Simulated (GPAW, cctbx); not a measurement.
# What do these deviations say about the bonding?

BP, P6_3mc (no. 186), a = 3.2073 Å, b = 3.2073 Å, c = 5.2997 Å, α = 90.00°, β = 90.00°, γ = 120.00°.

| atom | mult. | x | y | z |
| --- | --- | --- | --- | --- |
| P1 | 2 | 1/3 | 2/3 | 0.3759 |
| B1 | 2 | 1/3 | 2/3 | 0.0011 |

The structure was built from the wurtzite structure type, with a starting volume within about 10 % of a database entry's, and then relaxed; it need not be the stable form.

Absolute values of the static structure factors of the conventional cell from DFT (PBE, GPAW) against free spherical atoms, in electrons:

```csv
hkl,d (Å),free atoms,crystal
100,2.778,13.76,14.22
002,2.650,21.96,22.36
101,2.460,14.89,14.82
102,1.917,9.42,9.47
110,1.604,20.77,20.69
103,1.491,16.59,16.45
200,1.389,9.69,9.29
112,1.372,16.13,15.92
201,1.343,11.57,11.69
004,1.325,12.04,12.06
```

**Question.** Which way does charge move, and which reflections show it best?

Project each element's phase sum on the total phase. At low angle |F| should rise if density moves to atoms that scatter in phase and fall if it moves to atoms that scatter against it.

| hkl | P in phase | B in phase | change (e) | (%) |
| --- | --- | --- | --- | --- |
| 100 | +1.0 | +1.0 | +0.46 | +3.3 |
| 002 | +1.9 | +0.5 | +0.40 | +1.8 |
| 101 | +1.7 | -0.9 | -0.08 | -0.5 |
| 102 | +1.0 | +0.2 | +0.05 | +0.5 |
| 110 | +2.0 | +2.0 | -0.08 | -0.4 |
| 103 | +1.7 | +1.4 | -0.14 | -0.9 |
| 200 | +1.0 | +1.0 | -0.41 | -4.2 |
| 112 | +2.0 | +0.4 | -0.20 | -1.3 |

Low-angle reflections that set elements apart and change by more than 0.05 e: 002, 101 and 102. The real-space density gives Voronoi charges P +0.18, B -0.18 e. The signs that these charges predict hold for 101 and fail for 002 and 102, so the simple rule can't give the direction here. The reflections see the density near the nuclei and the atoms' change of size and shape; Voronoi cells count what crosses the midplanes.

Wall times of the underlying runs (BP), on shared hosts:

| program | run | level | atoms | k-mesh | cutoff | hardware | wall time |
| --- | --- | --- | --- | --- | --- | --- | --- |
| GPAW | relaxation | PBE | 4 | 5×5×3 | 670 eV | 4 MPI ranks of Arm Neoverse N1 | 16 s |
| GPAW | SCF and density | PBE | 4 | 7×7×4 | 550 eV | 4 MPI ranks of Arm Neoverse N1 | 9.4 s |
| cctbx | structure factors | – | – | – | – | 1 thread of Arm Neoverse N1 | 0.43 s |

Each time is that of one step. Some steps read the files of earlier runs, which need not all be listed here.

[Outputs are excerpts: Python notices, other lines and further rows are left out; steps that failed or that the build refused (PBEsol, TPSS) are not shown.]

[Logs are printed without paths, hosts, clocks, repeated set-up lines and the standing remarks that a program may print on its own settings, such as how far it seeks lower states.]
